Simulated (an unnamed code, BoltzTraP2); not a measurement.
# Band extrema and thermoelectric coefficients of LiTlBr2 (invented, CuAu-ordered zincblende type), part 2 of 4

How do electrons and holes move in LiTlBr2 (invented, CuAu-ordered zincblende type)? Find the band edges, their curvature and the transport coefficients against doping.

unnamed code; DFT PBEsol, scalar-relativistic, plane waves, PAW.

So far, gap on the ground-state mesh (eV): step 2 (a first look on a coarse mesh) 1.96; step 3 (relaxing cell and atoms) 2.79.

## 4. Relaxing the structure

Band edges move by tens of meV for each per cent of volume, so cell and ions are relaxed before anything is read from the bands.

Input file input.yaml:

```yaml
crystal:
  lattice:
    - [4.5806444711, 0.0, 0.0]
    - [0.0, 4.5806444711, 0.0]
    - [0.0, 0.0, 6.687687617]
  atoms:
    - { symbol: Li, position: [0.0, 0.0, 0.0] }
    - { symbol: Tl, position: [0.5, 0.5, 0.5] }
    - { symbol: Br, position: [0.0, 0.5, 0.1771952539] }
    - { symbol: Br, position: [0.5, 0.0, 0.8228047461] }
kpoints:
  mp_grid: { grid: [6, 6, 4] }
hamiltonian:
  xc: pbesol
scf:
  occupations: { method: gaussian, width: 0.02 }
output:
  forces: true
  stress: true
  eigenvalues: true
  write_density: true
  write_potential: true
  elf: true
  volumetric_format: npy
relax:
  adjacent_minimum: "off"
  f_tol: 0.005
  max_steps: 80
  cell: { stress_tol: 0.05 }
```

Run with:

```
$ dft run input.yaml --threads 2 --pin off --max-ram 5120MiB --backend cpu --events-out ev --progress --plain --runs-dir out
```

Numbers of over 12 decimals in the logs are rounded to 6 here.

Log:

```text
[...]
Crystal: 4 atoms, lattice volume = 140.323 Å³
Basis set: ecut = 420 eV, 2767 PW (Γ), exchange–correlation on 64×64×90 points (8 copies of the dense FFT grid, shifted against one another)
Bands: 19, of which v1, the nominal top of the filled ones, is band 15 counted from 1 (14 counted from 0)
Symmetry: 8 space group operations
[...]
k-points: 30 of 144 (time reversal used)
[...]
SCF iter   1: F=—  HF=-16975.883086 eV  |F-HF|=—  |Δ(HF+E_count)|=         —  Δρ=1.67e-3  dr2=7.11e-3  ethr=1.77e-3  ⟨swp⟩=7.1  Hψ=3132  notcnv=0
[...]
SCF iter   6: F=-16975.879254 eV  HF=-16975.879254 eV  |F-HF|=8.19e-8  |Δ(HF+E_count)|=   1.03e-6  Δρ=4.37e-6  dr2=4.80e-8  ethr=3.33e-10  ⟨swp⟩=11.5  Hψ=4895  notcnv=0
SCF 1 converged in 6 iterations: F = -16975.879254 eV  dr2 = 4.80e-8
[...]
relax step   1: F+E_penalty+E_count = -16975.87925404 eV  Δ(F+E_penalty+E_count) = +0.000e0 eV  max|allowed force component| = 2.118e-2 eV/Å  Δτ_max = 0.0000 Å  P = -0.136 GPa  Ω = 140.323 Å³  (6 SCF iters, dr2 threshold 1.00e-7 eV, accepted)
Crystal: 4 atoms, lattice volume = 139.634 Å³
Basis set: ecut = 420 eV, 2759 PW (Γ), exchange–correlation on 64×64×90 points (8 copies of the dense FFT grid, shifted against one another)
[...]
SCF iter   4: F=-16975.880796 eV  HF=-16975.880796 eV  |F-HF|=1.40e-7  |Δ(HF+E_count)|=   1.10e-6  Δρ=5.95e-6  dr2=6.83e-8  ethr=3.45e-10  ⟨swp⟩=9.0  Hψ=4830  notcnv=0
SCF 2 converged in 4 iterations: F = -16975.880796 eV  dr2 = 6.83e-8
relax step   2: F+E_penalty+E_count = -16975.88079600 eV  Δ(F+E_penalty+E_count) = -1.542e-3 eV  max|allowed force component| = 1.290e-3 eV/Å  Δτ_max = 0.0089 Å  P = -0.046 GPa  Ω = 139.634 Å³  energy of the carried Pulay correction = +6.444e-5 eV  (4 SCF iters, dr2 threshold 1.03e-7 eV, accepted)
Crystal: 4 atoms, lattice volume = 137.696 Å³
Basis set: ecut = 420 eV, 2695 PW (Γ), exchange–correlation on 64×64×90 points (8 copies of the dense FFT grid, shifted against one another)
[...]
SCF iter   5: F=-16975.884077 eV  HF=-16975.884077 eV  |F-HF|=3.91e-8  |Δ(HF+E_count)|=   1.34e-6  Δρ=4.02e-6  dr2=3.28e-8  ethr=1.33e-10  ⟨swp⟩=8.5  Hψ=4742  notcnv=0
SCF 3 converged in 5 iterations: F = -16975.884077 eV  dr2 = 3.28e-8
relax step   3: F+E_penalty+E_count = -16975.88407732 eV  Δ(F+E_penalty+E_count) = -3.281e-3 eV  max|allowed force component| = 2.329e-2 eV/Å  Δτ_max = 0.0161 Å  P = +0.156 GPa  Ω = 137.696 Å³  energy of the carried Pulay correction = +2.483e-4 eV  (5 SCF iters, dr2 threshold 4.00e-8 eV, accepted)
[...]
relax step   4: F+E_penalty+E_count = -16975.88651842 eV  Δ(F+E_penalty+E_count) = -2.441e-3 eV  max|allowed force component| = 3.998e-2 eV/Å  Δτ_max = 0.0191 Å  P = +0.195 GPa  Ω = 136.906 Å³  energy of the carried Pulay correction = +3.246e-4 eV  (5 SCF iters, dr2 threshold 2.66e-7 eV, accepted)
[...]
relax step   5: F+E_penalty+E_count = -16975.88813899 eV  Δ(F+E_penalty+E_count) = -1.621e-3 eV  max|allowed force component| = 1.136e-2 eV/Å  Δτ_max = 0.0070 Å  P = +0.111 GPa  Ω = 136.644 Å³  energy of the carried Pulay correction = +3.500e-4 eV  (4 SCF iters, dr2 threshold 2.77e-7 eV, accepted)
[...]
relax step   6: F+E_penalty+E_count = -16975.88837776 eV  Δ(F+E_penalty+E_count) = -2.388e-4 eV  max|allowed force component| = 2.854e-3 eV/Å  Δτ_max = 0.0020 Å  P = +0.024 GPa  Ω = 137.396 Å³  energy of the carried Pulay correction = +2.772e-4 eV  (5 SCF iters, dr2 threshold 4.33e-8 eV, accepted)
Basis set: ecut = 420 eV, 2695 PW (Γ), exchange–correlation on 60×60×96 points (8 copies of the dense FFT grid, shifted against one another)
[...]
SCF iter   6: F=-16975.888060 eV  HF=-16975.888060 eV  |F-HF|=2.18e-11  |Δ(HF+E_count)|=  2.04e-10  Δρ=8.00e-8  dr2=1.45e-11  ethr=1.00e-12  ⟨swp⟩=6.4  Hψ=2838  notcnv=0
SCF 7 converged in 6 iterations: F = -16975.888060 eV  dr2 = 1.45e-11
relax step   7: F+E_penalty+E_count = -16975.88805989 eV  Δ(F+E_penalty+E_count) = +3.179e-4 eV  max|allowed force component| = 2.833e-3 eV/Å  Δτ_max = 0.0000 Å  P = +0.022 GPa  Ω = 137.396 Å³  stress off target by 2.65e-2 GPa  SCF on the basis re-selected at this cell (its energy is not comparable with the rows above)  (6 SCF iters)
[...]
SCF converged after 6 iterations
Free energy (F): -16975.888060 eV
[...]
Internal energy: -16975.888060 eV  (E = F + TS)
E sigma→0 (E₀):  -16975.888060 eV
Fermi energy:    3.208813 eV
[...]
--- Forces (eV/Å), atoms counted from 1 ---
  atom   1  Li    -0.00000000     0.00000000     0.00000000
  atom   2  Tl     0.00000000    -0.00000000     0.00000000
  atom   3  Br    -0.00000000     0.00000000    -0.00283252
  atom   4  Br    -0.00000000     0.00000000     0.00283252
  max |Σ_I F_I| component: 4.64e-16 eV/Å
--- Stress (GPa, compression-positive) ---
        0.020392       0.000000      -0.000000
        0.000000       0.020392       0.000000
       -0.000000       0.000000       0.026477
  P = ⅓ Tr σ = 0.0224 GPa (0.224 kbar)
--- Band table (eV; the first three rows and the last of 30) ---
  k-point 0: bands = [... 11 lower, 0.1976, 0.7266, 0.7641, 0.7641, 5.7132, 6.9502, 6.9502, 7.0017]
  k-point 1: bands = [... 11 lower, -0.0252, 0.6901, 0.6901, 1.2847, 5.3689, 6.8935, 7.0568, 7.0568]
  k-point 2: bands = [... 11 lower, 0.0414, 0.6034, 0.6034, 1.6964, 4.9663, 6.9028, 7.1718, 7.1718]
  k-point 29: bands = [... 11 lower, -0.2492, -0.2492, -0.1951, 1.7765, 5.3215, 5.3215, 7.4132, 7.8828]
--- Relaxed structure (6 steps of the walk, 6 accepted, 1 SCFs on fresh bases) ---
[...]
cell:  # Å, volume = 137.3964 Å³
    - [4.402369, 0, -2.2479130010213638e-17]
    - [0, 4.402369, 0]
    - [-3.2819268196585816e-17, 0, 7.089286]
  atoms:
    - { symbol: Li, position: [0, 0, 0] }
    - { symbol: Tl, position: [0.5, 0.5, 0.5] }
    - { symbol: Br, position: [-2.9757274907518527e-19, 0.5, 0.184539] }
    - { symbol: Br, position: [0.5, 0, 0.815461] }
```

Elapsed: 28 s, on 2 threads of Intel Xeon Platinum 8259CL at 2.50GHz (Skylake/Cascade Lake), shared host; peak memory 0.46 GiB; 56 s of CPU time.

Step by step:

```
step  energy less that of the first step (eV)  largest force component (eV/Å)  pressure (GPa)  volume (Å³)
   1                                   0.0000                          0.0212           -0.14       140.32
   2                                  -0.0015                          0.0013           -0.05       139.63
   3                                  -0.0048                          0.0233            0.16       137.70
   4                                  -0.0073                          0.0400            0.19       136.91
   5                                  -0.0089                          0.0114            0.11       136.64
   6                                  -0.0091                          0.0029            0.02       137.40
  7*                                  -0.0088                          0.0028            0.02       137.40
```

Relaxation steps marked * repeat the geometry before them on a plane-wave basis chosen anew for their cell, so energy and pressure can jump there.

Forces are held to the 8 operations that the run works with; a distortion that breaks them can't arise in this run.

```
conventional cell, symmetrised  before  after  change
                         a (Å)   4.581  4.402  -3.9 %
                         b (Å)   4.581  4.402  -3.9 %
                         c (Å)   6.688  7.089  +6.0 %
              volume (Å³/atom)   35.08  34.35  -2.1 %
```

The atoms that moved most (Å, as changes of fractional coordinates times the final cell):

```
atom     dx     dy      dz  length
 Br3  0.000  0.000   0.052   0.052
 Br4  0.000  0.000  -0.052   0.052
```

Final coordinates:

```xyz
4
Lattice="4.4024 0.0000 0.0000 0.0000 4.4024 0.0000 0.0000 0.0000 7.0893" Properties=species:S:1:pos:R:3 pbc="T T T"
Li    0.0000    0.0000    0.0000
Tl    2.2012    2.2012    3.5446
Br    0.0000    2.2012    1.3082
Br    2.2012    0.0000    5.7810
```

Numbers from this step:

- free energy: -16975.8881 eV
- pressure: 0.02242 GPa
- energy per atom: -4243.9720 eV
- volume per atom: 34.35 Å³
- gap on the ground-state mesh: 2.865 eV
- direct gap on the ground-state mesh: 3.088 eV

Electrostatic potential energy in the ac plane at fractional y = 0.000, with atoms of Li and Br within 0.2 Å of it. With pseudopotentials it is smooth inside the atoms' cores, unlike the true potential.

Values in eV, 22 rows by 14 columns, each cell a mean:
```
-29 -19  -4   3   4   2  -1  -2   0   3   4   1 -10 -24
-13  -7   1   3   1 -10 -29 -34 -22  -5   2   2  -2 -10
  1   2   3   2  -7 -38 -59 -61 -54 -24  -1   3   3   1
  5   5   5   2 -14 -52 -61 -61 -61 -38  -5   4   5   5
  6   6   6   3 -11 -49 -61 -61 -60 -33  -3   5   6   6
  7   7   7   5  -2 -24 -49 -53 -42 -13   2   6   7   7
  7   7   7   6   4  -1 -11 -14  -7   1   5   7   7   7
  7   7   7   7   6   5   3   3   4   5   6   7   7   7
  7   7   7   7   7   6   6   6   6   6   7   7   7   7
  7   7   7   7   7   6   6   6   6   6   7   7   7   7
  7   7   7   7   6   6   6   6   6   6   6   7   7   7
  7   7   7   7   6   6   6   6   6   6   6   7   7   7
  7   7   7   7   6   6   6   6   6   6   6   7   7   7
  7   7   7   7   7   6   6   6   6   6   7   7   7   7
  7   7   7   7   7   7   7   7   7   7   7   7   7   7
  7   7   7   7   7   7   7   7   7   7   7   7   7   7
  6   7   7   7   7   7   7   7   7   7   7   7   7   6
  5   5   6   6   7   7   7   7   7   7   7   6   6   5
  3   3   5   6   6   7   7   7   7   7   6   5   4   3
 -6  -2   2   5   6   7   7   7   7   7   6   4   1  -4
-23 -15  -2   3   5   7   7   7   7   6   5   2  -7 -19
-36 -24  -7   3   5   6   6   5   6   6   4   0 -13 -29
```
Columns run along a (4.4 Å; values clipped at the 3rd and 97th percentile), rows up along c (7.1 Å). Atoms in or near the plane, at fractional coordinates: Li at (0.00, 0.00), Br at (0.50, 0.82).

Valence density in the ac plane at fractional y = 0.000, with atoms of Li and Br within 0.2 Å of it. It is the smooth field of the valence electrons, not physical close to the nuclei.

Ten steps, logarithmic in the rise over the least value, from '0' (0.0 e/Å³) to '9' (7.6 e/Å³), each cell a mean:
```
86222344432147
53124555543224
01134555554211
01235542554210
00135544554210
00124555553210
00023455432100
00012233321000
00001111110000
00000001000000
00000000000000
00000000000000
00000000000000
00000000000000
00000000000000
00000000000000
00000000000000
00000000000000
00000000000000
21000000000001
75100111100036
97211222211159
```
Columns run along a (4.4 Å), rows up along c (7.1 Å). Atoms in or near the plane, at fractional coordinates: Li at (0.00, 0.00), Br at (0.50, 0.82).

ELF in the ac plane at fractional y = 0.000, with atoms of Li and Br within 0.2 Å of it. It is the smooth field of the valence electrons, not physical close to the nuclei.

Values in units of 1e-1, 22 rows by 14 columns, each cell a mean:
```
9.6 6.1 0.6 3.6 7.4 8.2 8.4 8.4 8.4 8.0 6.6 1.4 2.1 8.2
3.7 1.3 1.4 6.6 8.5 8.8 8.2 7.9 8.5 8.7 8.2 4.4 0.8 2.2
0.1 0.8 4.5 8.1 8.8 7.9 3.8 2.4 5.5 8.6 8.7 7.2 2.7 0.3
0.3 2.1 6.2 8.2 8.7 5.8 0.5 0.1 1.9 7.7 8.7 7.7 4.6 1.0
0.4 2.1 5.9 8.0 8.6 6.5 1.3 0.5 3.0 7.9 8.5 7.4 4.5 1.1
0.3 1.6 4.9 7.3 8.3 8.4 6.5 5.6 7.4 8.5 8.1 6.6 3.6 0.8
0.2 1.0 3.5 6.1 7.5 8.3 8.5 8.5 8.5 8.0 7.1 5.1 2.4 0.5
0.1 0.5 1.9 4.0 5.7 6.9 7.5 7.6 7.3 6.5 5.2 3.1 1.3 0.2
0.0 0.2 0.6 1.5 2.5 3.5 4.1 4.3 3.9 3.1 2.1 1.1 0.4 0.1
0.0 0.1 0.2 0.4 0.7 1.0 1.2 1.3 1.2 0.9 0.6 0.3 0.1 0.0
0.0 0.0 0.1 0.1 0.2 0.3 0.4 0.3 0.3 0.3 0.2 0.1 0.0 0.0
0.0 0.0 0.0 0.1 0.1 0.1 0.2 0.2 0.2 0.1 0.1 0.0 0.0 0.0
0.0 0.0 0.0 0.0 0.1 0.1 0.1 0.1 0.1 0.1 0.1 0.0 0.0 0.0
0.1 0.1 0.0 0.0 0.0 0.1 0.1 0.1 0.1 0.0 0.0 0.0 0.0 0.1
0.1 0.1 0.1 0.1 0.0 0.0 0.0 0.0 0.0 0.0 0.0 0.1 0.1 0.1
0.2 0.2 0.1 0.1 0.1 0.0 0.0 0.0 0.0 0.0 0.1 0.1 0.1 0.2
0.3 0.2 0.2 0.1 0.1 0.0 0.0 0.0 0.0 0.1 0.1 0.2 0.2 0.2
0.3 0.3 0.2 0.2 0.1 0.1 0.0 0.0 0.1 0.1 0.1 0.2 0.2 0.3
0.2 0.1 0.2 0.2 0.1 0.1 0.2 0.2 0.2 0.1 0.1 0.2 0.1 0.2
1.3 0.4 0.1 0.2 0.3 0.7 1.2 1.3 1.0 0.5 0.3 0.1 0.1 0.8
8.3 5.2 0.5 0.3 1.5 3.1 4.0 4.2 3.7 2.5 1.0 0.1 1.8 7.0
9.8 8.3 1.2 1.1 4.3 6.3 6.8 6.9 6.7 5.7 3.1 0.3 3.8 9.6
```
Columns run along a (4.4 Å), rows up along c (7.1 Å). Atoms in or near the plane, at fractional coordinates: Li at (0.00, 0.00), Br at (0.50, 0.82).

## 5. Tight relaxation

The runs that follow take small differences, which need a base closer to rest than an ordinary relaxation gives.

Input file input.yaml:

```yaml
crystal:
  lattice:
    - [4.4023689063, 0.0, 0.0]
    - [0.0, 4.4023689063, 0.0]
    - [0.0, 0.0, 7.0892856198]
  atoms:
    - { symbol: Li, position: [0.0, 0.0, 0.0] }
    - { symbol: Tl, position: [0.5, 0.5, 0.5] }
    - { symbol: Br, position: [0.0, 0.5, 0.184538592] }
    - { symbol: Br, position: [0.5, 0.0, 0.815461408] }
kpoints:
  mp_grid: { grid: [6, 6, 4] }
hamiltonian:
  xc: pbesol
scf:
  occupations: { method: fixed }
output:
  forces: true
  stress: true
  eigenvalues: true
relax:
  adjacent_minimum: "off"
  f_tol: 0.001
  max_steps: 60
  cell: { stress_tol: 0.01 }
```

Log:

```text
[...]
Crystal: 4 atoms, lattice volume = 137.396 Å³
Basis set: ecut = 420 eV, 2695 PW (Γ), exchange–correlation on 60×60×96 points (8 copies of the dense FFT grid, shifted against one another)
Bands: 19, of which v1, the nominal top of the filled ones, is band 15 counted from 1 (14 counted from 0)
Symmetry: 8 space group operations
[...]
k-points: 30 of 144 (time reversal used)
[...]
--- Relaxed structure (2 steps of the walk, 2 accepted, 1 SCFs on fresh bases) ---
[...]
cell:  # Å, volume = 137.5103 Å³
    - [4.403660, 0, 0]
    - [0, 4.403660, 0]
    - [1.2551117585479216e-19, 0, 7.091001]
  atoms:
    - { symbol: Li, position: [0, 0, 0] }
    - { symbol: Tl, position: [0.500000, 0.500000, 0.500000] }
    - { symbol: Br, position: [0, 0.500000, 0.184459] }
    - { symbol: Br, position: [0.500000, 0, 0.815541] }
[key lines of the parts left out:]
SCF converged after 5 iterations
Free energy (F): -16975.888073 eV
Fermi energy:    1.767939 eV
P = ⅓ Tr σ = 0.0067 GPa (0.067 kbar)
```

Elapsed: 11 s, on 2 threads; peak memory 0.46 GiB.

Little changed from the start: no atom moved by 0.005 Å and no cell edge by 0.1 %.

This step gave:

* pressure: 0.006709 GPa
* volume per atom: 34.38 Å³
* gap on the ground-state mesh: 2.867 eV

## 6. Bands over the whole zone

A mesh of 14×14×8 points at fixed density shows where the extrema lie and feeds the interpolation.

Input file input.yaml:

```yaml
crystal:
  lattice:
    - [4.4036600177, 0.0, 0.0]
    - [0.0, 4.4036600177, 0.0]
    - [0.0, 0.0, 7.091000966]
  atoms:
    - { symbol: Li, position: [0.0, 0.0, 0.0] }
    - { symbol: Tl, position: [0.5, 0.5, 0.5] }
    - { symbol: Br, position: [0.0, 0.5, 0.1844585822] }
    - { symbol: Br, position: [0.5, 0.0, 0.8155414178] }
kpoints:
  mp_grid: { grid: [6, 6, 4] }
  band_path:
    path:
      - [[0.0, 0.0, 0.0], [0.0, 0.5, 0.0], [0.5, 0.5, 0.0], [0.0, 0.0, 0.0], [0.0, 0.0, 0.5], [0.0, 0.5, 0.5], [0.5, 0.5, 0.5], [0.0, 0.0, 0.5]]
      - [[0.0, 0.5, 0.0], [0.0, 0.5, 0.5]]
      - [[0.5, 0.5, 0.0], [0.5, 0.5, 0.5]]
    npoints: 8
hamiltonian:
  xc: pbesol
scf:
  occupations: { method: gaussian, width: 0.01 }
  n_extra_bands: 10
output:
  eigenvalues: true
  boltztrap: { nscf_kmesh: [14, 14, 8] }
checkpoint:
  read: start.run
  write: ck
  compress: false
  write_wavefunctions: false
  write_every: 100000
```

Log:

```text
Warning: checkpoint.read: basis.xc_grid differs: saved 2, current 1 (points along each axis for each point of the dense box; where the key is left out runs that use forces, runs that use the stress, dielectric runs by a finite field, finite-displacement phonons, runs of phonons.displacement_patterns under a GGA or a meta-GGA, phonons by method: dfpt, dielectric runs by the response, runs on support functions, runs on [...]
[...]
Crystal: 4 atoms, lattice volume = 137.510 Å³
Basis set: ecut = 420 eV, 2695 PW (Γ)
Bands: 25, of which v1, the nominal top of the filled ones, is band 15 counted from 1 (14 counted from 0)
Symmetry: 8 space group operations
[...]
k-points: 30 of 144 (time reversal used)
[...]
SCF iter   3: F=-16975.888136 eV  HF=-16975.888136 eV  |F-HF|=5.12e-9  |Δ(HF+E_count)|=   6.84e-9  Δρ=7.16e-7  dr2=7.44e-10  ethr=8.17e-12  ⟨swp⟩=1.0  Hψ=1852  notcnv=0
SCF 1 converged in 3 iterations: F = -16975.888136 eV  dr2 = 7.44e-10
[...]
NSCF: frozen V_eff on 75 k-points
[...]
SCF converged after 3 iterations
Free energy (F): -16975.888136 eV
[...]
Internal energy: -16975.888136 eV  (E = F + TS)
E sigma→0 (E₀):  -16975.888136 eV
Fermi energy:    3.201459 eV
[...]
--- Band table (eV; the first three rows and the last of 30) ---
  k-point 0: bands = [... 11 lower, 0.1928, 0.7196, 0.7590, 0.7590, 5.7075, 6.9412, 6.9412, 6.9942, ... 6 higher]
  k-point 1: bands = [... 11 lower, -0.0302, 0.6853, 0.6853, 1.2772, 5.3624, 6.8877, 7.0474, 7.0474, ... 6 higher]
  k-point 2: bands = [... 11 lower, 0.0363, 0.5989, 0.5989, 1.6881, 4.9597, 6.8978, 7.1618, 7.1618, ... 6 higher]
  k-point 29: bands = [... 11 lower, -0.2531, -0.2531, -0.1989, 1.7680, 5.3136, 5.3136, 7.4035, 7.8776, ... 6 higher]
```

It took 21 s on 2 threads; peak memory 0.61 GiB; 42 s of CPU time.

Electronic bands along the path, in eV, zero at the Fermi level of the run; v1 is the highest filled band, c1 the lowest empty one:

```
    point     v4     v3     v2     v1    c1    c2    c3    c4
        Γ  -3.01  -2.48  -2.44  -2.44  2.51  3.74  3.74  3.79
  halfway  -3.15  -3.01  -2.49  -1.70  2.02  3.17  4.00  4.55
        X  -3.35  -2.97  -2.58  -1.45  1.64  3.15  4.31  4.72
  halfway  -3.44  -3.17  -2.98  -1.73  1.53  2.44  4.04  5.54
        M  -3.38  -3.35  -3.25  -2.21  1.43  1.43  4.74  4.75
  halfway  -3.58  -3.02  -2.78  -1.65  2.01  2.50  3.93  5.87
        Γ  -3.01  -2.48  -2.44  -2.44  2.51  3.74  3.74  3.79
  halfway  -3.23  -2.52  -2.52  -1.92  2.16  3.69  3.85  3.85
        Z  -3.17  -2.60  -2.60  -1.51  1.76  3.70  3.96  3.96
  halfway  -3.08  -2.98  -2.58  -1.80  2.28  2.73  4.03  4.53
        R  -2.97  -2.94  -2.57  -2.44  1.45  3.73  4.10  4.91
  halfway  -3.42  -3.08  -3.00  -1.75  1.77  2.69  4.34  4.76
        A  -3.46  -3.46  -3.40  -1.43  2.11  2.11  4.20  4.68
  halfway  -3.39  -3.14  -2.69  -1.74  2.47  2.55  3.56  5.45
        Z  -3.17  -2.60  -2.60  -1.51  1.76  3.70  3.96  3.96
jump to X  -3.35  -2.97  -2.58  -1.45  1.64  3.15  4.31  4.72
  halfway  -3.12  -2.97  -2.57  -1.84  1.55  3.44  4.20  4.79
        R  -2.97  -2.94  -2.57  -2.44  1.45  3.73  4.10  4.91
jump to M  -3.38  -3.35  -3.25  -2.21  1.43  1.43  4.74  4.75
  halfway  -3.42  -3.42  -3.37  -1.77  1.73  1.73  4.48  4.93
        A  -3.46  -3.46  -3.40  -1.43  2.11  2.11  4.20  4.68
```

The path shows an indirect gap of 2.87 eV (valence top at A, conduction bottom at M). The least direct gap is 3.09 eV.

(Continued in part 3 of 4.)

[Launcher and loader lines and one remark on files are left out of these logs.]

[Logs are printed without paths, hosts, clocks, repeated set-up lines and the standing remarks that a program may print on its own settings, such as how far it seeks lower states.]

[Hosts, paths, dates, database ids (printed as entryN), source tags and the programs' standing remarks are cut or masked in the printed files.]
